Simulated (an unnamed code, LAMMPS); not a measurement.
# Hybrid functionals on amorphous Si0.8Ge0.2 (141 atoms), part 2 of 2

Wanted: a ladder of functionals for amorphous Si0.8Ge0.2 (141 atoms) at one geometry.

unnamed code; Kohn-Sham DFT, PBE, PAW (set soft_2), plane waves.

The cell: 113 Si and 28 Ge. The quench rate of 10 K/ps far exceeds what a furnace or splat quench reaches. The network of bonds at the start is that of the classical potential that made the cell. Sampling is at Γ alone, for a cell whose shortest periodic width is 14 Å.

So far. Step 7 (Functional PBEsol): Forces differ from the reference by 28 meV/Å r.m.s., 12 % of their size; the pressure by -2.1 GPa. Step 8 (Other settings): Forces differ from the reference by 0.003 meV/Å r.m.s., 0.0012 % of their size.

In doubt: the hybrid run may have settled on a false gap or state (step 4), so the values of those runs are not to be relied on; a hybrid run on one k-point (step 4), which bears on gaps, levels and energies.

## (10) What the reference run shows

With the settings judged, the reference run is read for its physics.

Neighbours are counted within 2.83 Å (Si-Si), 2.83 Å (Si-Ge), 2.98 Å (Ge-Ge).

Length of the force by element and coordination:

```
element  coordination  atoms  mean length of the force (eV/Å)  spread   least   most
     Ge           all     28                            0.360   0.175   0.107  0.832
     Ge             4     26                            0.362   0.181   0.107  0.832
     Ge             5      2                            0.343   0.065   0.278  0.408
     Si           all    113                            0.354   0.182  0.0377   1.13
     Si             3      1                            0.276       0   0.276  0.276
     Si             4     97                            0.348   0.186  0.0377   1.13
     Si             5     15                            0.395   0.154   0.165  0.642
```

Löwdin charges by element and coordination (they lack the spilled electrons, 0.042 e an atom on average):

```
element  coordination  atoms  mean charge (e)  spread    least     most
     Ge           all     28          -0.0135  0.0321  -0.0735   0.0572
     Ge             4     26          -0.0094  0.0295  -0.0604   0.0572
     Ge             5      2          -0.0671  0.0064  -0.0735  -0.0608
     Si           all    113           0.0552  0.0282  -0.0445    0.130
     Si             3      1            0.043       0    0.043    0.043
     Si             4     97           0.0574   0.028  -0.0445    0.130
     Si             5     15           0.0416  0.0263  -0.0047   0.0844
```

Density of states as counts of states in windows of 1 eV (from the Fermi level), total and the larger projections:

```
from (eV)  to (eV)  total  Si p  Si s  Ge p  Ge s
      -18      -13    0.0   0.0   0.0   0.0   0.0
      -13      -12    3.5   0.3   2.1   0.1   1.0
      -12      -11   29.0   5.9  15.2   1.5   6.2
      -11      -10   29.0   7.0  15.1   1.9   4.9
      -10       -9   52.3  14.1  26.6   3.4   8.0
       -9       -8   33.4  10.4  16.8   2.3   3.7
       -8       -7   35.5  12.4  15.9   3.0   4.0
       -7       -6   37.3  15.7  14.8   3.4   3.2
       -6       -5   39.5  20.2  12.1   4.5   2.3
       -5       -4   47.1  31.6   6.6   7.1   1.3
       -4       -3   71.4  52.4   5.2  11.9   1.2
       -3       -2   81.7  60.4   4.1  15.3   0.9
       -2       -1   71.5  52.3   3.3  13.9   0.7
       -1        0   32.9  21.9   3.1   5.9   0.9
        0        1   38.0  21.0   7.0   5.3   2.0
        1        2   70.2  36.8  13.3   8.4   3.4
        2        3   86.3  45.1  12.6  11.4   2.7
```

The curve was stored every 0.10 eV, coarse against its broadening of 0.08 eV, so these counts are rough.

Between -25 and -18 eV lie 280 more states.

The levels nearest the highest filled one (over half full), pooled over k-points and spins:

```
level less the highest filled one (eV)  occupation
                                -0.346           2
                                -0.238           2
                                -0.194           2
                                -0.113           2
                               -0.0556        1.94
                                     0        1.22
                                0.0268       0.635
                                0.0605       0.153
                                0.0785       0.053
                                 0.175           0
                                 0.237           0
                                 0.319           0
```

Electrostatic potential energy in the ac plane at fractional y = 0.351, with atoms of Si and Ge within 0.2 Å of it. With pseudopotentials it is smooth inside the atoms' cores, unlike the true potential.

Values in eV, 13 rows by 16 columns, each cell a mean:
```
  2   4  -4   3 -22 -26   6  10  10   8  -8 -16   5   9   5  -3
-17  -6   7   9   5  -5   3  10  10   9   7   8  10   9   8   4
  1   0   6  10   4 -23  -5   9   8   0   5   9   9  -3 -21  -2
  0 -36 -16   8   9   7   8   9  -3 -40 -12   9   9  -3 -21  -1
 -6  -8   1   9  10  10   9   7   6  -3   2   5   9   8   3 -19
 -9   1   5   8   8   3 -13   2   9   8  -1  -1  -8 -23  -3 -28
  2 -35 -19   6   7  -4 -35  -7   6   5   8   8  -8 -23   4   8
  5  -4   3   9   9   6  -6   1   7   5   3   7   0   0   8   9
 -4  -5   7   8   6   1 -29 -16   7  -5 -36  -3   3   1 -14  -4
  6   3 -22  -8   5   7   2   5   9   7   0   7  10   3 -32 -16
  9   4 -16  -4   9  10  10  10   8   9  10  10  10   9   5   7
  5   0   6   9  10  10  10   7 -13 -10   7   8   9   9   4   0
 -4   6   5   7  -6  -9   8   8  -3  -2 -13 -22   4   8 -10 -31
```
Columns run along a (14.4 Å; values clipped at the 3rd and 97th percentile), rows up along c (14.4 Å). Atoms in or near the plane, at fractional coordinates: Si at (0.92, 0.28), Si at (0.31, 0.98), Si at (0.10, 0.71), Si at (0.59, 0.72), Si at (0.11, 0.49), Si at (0.40, 0.51), Ge at (0.42, 0.35), Ge at (0.90, 0.76), Ge at (0.96, 0.03), Ge at (0.69, 0.00).

Valence density in the ac plane at fractional y = 0.351, with atoms of Si and Ge within 0.2 Å of it. It is the smooth field of the valence electrons, not physical close to the nuclei.

Ten steps, logarithmic in the rise over the least value, from '0' (0 e/Å³) to '9' (27 e/Å³), each cell a mean:
```
11111111111100110000000001258731000001232
11111111111111110000000000112110000000011
24321100000112211000000000010000000000011
23321000000011111000000000000000000011111
11111100000011111100000011100000001245311
11111110000011111000001111110000012599621
11110111000000000000011101110000001355311
11211111000000000000111111111000000111111
22111110000000000000000111111100000011111
11110000000000001111000001122111111112110
11111111000001111111000000111112211122211
11111111111111110111100000000111111111111
01111111110001111111111110000001122110000
01122110000000112211000111000001111100000
11121100000000124531100111111111111110000
11111100000001248973100111111111111211111
11111111111111124542100111111100011211112
10111111221110001110000001110000001111111
00011111111000000000000000000000000111110
00012221100000000000000000000000000011100
01111111000000000000111110000000000000100
11111100000000000000111111100000000001121
21111100000011100000111111223211000012676
31101111111111110000001111379841000013797
```
Columns run along a (14.4 Å), rows up along c (14.4 Å). Atoms in or near the plane, at fractional coordinates: Si at (0.92, 0.28), Si at (0.31, 0.98), Si at (0.10, 0.71), Si at (0.59, 0.72), Si at (0.11, 0.49), Si at (0.40, 0.51), Ge at (0.42, 0.35), Ge at (0.90, 0.76), Ge at (0.96, 0.03), Ge at (0.69, 0.00).

Mean Löwdin charges: Ge -0.01, Si +0.06 e (they miss 0.69 % of the electrons, so they add up to more than the cell's charge). Charges this small depend on the projection, at times even in sign. Within 0.4 eV of the Fermi level the largest share is Si p (65 % of the projected weight).

## (11) Distances and neighbours

These statistics describe the geometry on which the runs were made.

Density 2.91 g/cm³, 21.09 Å³ an atom.

g(r), total and by pair (bins of 0.2 Å):

```
r (Å)  total  Si-Si  Si-Ge  Ge-Ge
 2.20   0.05   0.07   0.00   0.00
 2.40   5.06   5.34   4.76   3.02
 2.60   0.80   0.59   1.03   2.26
 2.80   0.00   0.00   0.00   0.00
 3.00   0.14   0.10   0.24   0.00
 3.20   0.21   0.18   0.21   0.57
 3.40   0.56   0.54   0.58   0.77
 3.60   1.17   1.21   1.09   1.37
 3.80   1.83   1.90   1.74   1.46
 4.00   2.13   2.19   2.04   2.08
 4.20   1.17   1.15   1.19   1.20
 4.40   0.78   0.74   0.77   1.43
 4.60   0.88   0.89   0.88   0.57
 4.80   0.85   0.76   0.99   1.20
 5.00   0.76   0.76   0.75   0.85
 5.20   0.85   0.92   0.77   0.33
 5.40   0.90   0.91   0.84   1.24
 5.60   1.07   0.97   1.32   0.67
 5.80   1.19   1.30   1.02   0.98
 6.00   1.08   1.15   1.02   0.50
 6.20   0.92   0.88   0.98   1.10
 6.40   0.82   0.82   0.87   0.52
 6.60   0.88   0.88   0.87   0.98
 6.80   1.06   1.01   1.08   1.44
 7.00   1.06   1.00   1.20   0.79
```

Bonds by pair of elements; cutoffs follow the first minimum of g(r), held within bounds set by covalent radii, and pairs that aren't listed don't count as bonded:

```
pair A-B  cutoff (Å)  bonds  mean length (Å)  spread (Å)  shortest (Å)  B about A  A about B
   Si-Si        2.83    187             2.41       0.073          2.29       3.31       3.31
   Si-Ge        2.83     92             2.44       0.067          2.32      0.814       3.29
   Ge-Ge        2.98     11             2.50       0.081          2.40      0.786      0.786
```

How many atoms have how many bonded neighbours:

```
element  mean  3   4   5
     Ge  4.07  0  26   2
     Si  4.12  1  97  15
```

Rings of the network by King's shortest-path rule, up to 12 atoms, one path for each pair of neighbours; H, halogens, alkali and alkaline-earth atoms are left out, and the last column divides by all other atoms, bonded or not:

```
ring size (atoms)  rings  per network atom
                4     12             0.085
                5     83             0.589
                6    113             0.801
                7     65             0.461
                8      6             0.043
```

For some of the pairs, g(r) has its first main peak near 2.4 Å (Si-Si), 2.4 Å (Si-Ge) and 2.5 Å (Ge-Ge). By these cutoffs 93 % of Ge atoms have 4 and 86 % of Si atoms have 4 bonded neighbours. Rings of 6 atoms are the most common (41 % of those counted); sizes run from 4 to 8.

Local excerpt of 10 atoms (numbers count through the whole input) about Si8, which has 5 bonded neighbours where the commonest count for Si is 4; x, y, z are measured from there.

```
 atom      x      y      z  distance (Å)  bonds  Löwdin charge (e)     Fx     Fy  Fz (eV/Å)
  Si8   0.00   0.00   0.00          0.00      5               0.04  -0.03   0.07       0.17
Si103   2.19  -1.05   0.06          2.43      4               0.05  -0.16  -0.12       0.06
 Si82  -0.69   0.56   2.31          2.47      4               0.07  -0.13   0.25      -0.18
 Si74   1.52   1.98  -0.36          2.52      4               0.03   0.00   0.06      -0.12
Ge126  -1.31   1.07  -1.91          2.54      4               0.04   0.05  -0.09       0.41
 Si28  -1.93  -1.68  -0.76          2.67      4               0.06  -0.27   0.25      -0.27
 Si47   0.14   3.77   0.25          3.78      4               0.13  -0.38   0.16      -0.33
 Si23  -3.00  -0.02   2.48          3.89      4               0.04   0.45   0.12       0.22
 Si98   2.00  -3.35   0.33          3.92      4               0.06  -0.27   0.27      -0.27
 Si15   0.63  -0.68   3.82          3.94      4               0.02   0.16   0.04       0.16
```

The column of bonds counts only the pairs Si-Si within 2.83 Å, Si-Ge within 2.83 Å, Ge-Ge within 2.98 Å; other neighbours, such as metal atoms beside each other in a compound, aren't counted, and periodic images can show an atom twice.

## (12) Outcome

```yaml
free_energy_per_atom: -1362.1930 eV/atom
pressure: 0.3624 GPa
r_m_s_force_component: 0.2301 eV/Å
wall_time_of_the_6_dft_runs: 55 min
```

**Reading.** Of the numerical variants, scf.algorithm = "density_mixing", scf.convergence.dr2_threshold = 1e-08 and scf.lower_state_search = "off" (0.0012 %) stays within 1 % of the reference. The doubt told above concerns functional HSE06 (33 %). Among the changes of functional, dispersion, potentials or spin set against this reference that can be judged, functional r2SCAN (500 eV) moves the forces most, by 70 meV/Å r.m.s. (30 %). Left aside here: functional HSE06 (75 meV/Å).

5 levels are partly filled, by over 2 % (at Γ alone): no clear gap opens at this level. Levels of broken or missing bonds inside a gap of the host would look the same. By these cutoffs 93 % of Ge atoms have 4 and 86 % of Si atoms have 4 bonded neighbours.

Caveats: The geometry was minimised with a classical potential after classical dynamics and isn't relaxed at this level: its force components are 0.23 eV/Å r.m.s.

Wall times in the study that this comes from, which may hold more runs than are used here (Si113Ge28, 141 atoms), on shared hosts:

| program | run | level | k-mesh | cutoff | hardware | runs | wall time |
| --- | --- | --- | --- | --- | --- | --- | --- |
| unnamed code | SCF and DOS | PBE | 1×1×1 | 420 eV | 4 threads of Arm Neoverse V2 | 2 | 98 to 99 s each |
| unnamed code | SCF and DOS | HSE06 | 1×1×1 | 420 eV | 4 threads of Arm Neoverse V2 | 1 | 46 min |
| unnamed code | SCF and DOS | r2SCAN | 1×1×1 | 500 eV | 4 threads of Arm Neoverse V2 | 1 | 2.9 min |
| unnamed code | SCF and DOS | LDA | 1×1×1 | 420 eV | 4 threads of Arm Neoverse V2 | 1 | 83 s |
| unnamed code | SCF and DOS | PBEsol | 1×1×1 | 420 eV | 4 threads of Arm Neoverse V2 | 1 | 87 s |

[Logs are printed without paths, hosts, clocks, repeated set-up lines and the standing remarks that a program may print on its own settings, such as how far it seeks lower states.]

[Hosts, paths, dates, database ids (printed as entryN), source tags and the programs' standing remarks are cut or masked in the printed files.]
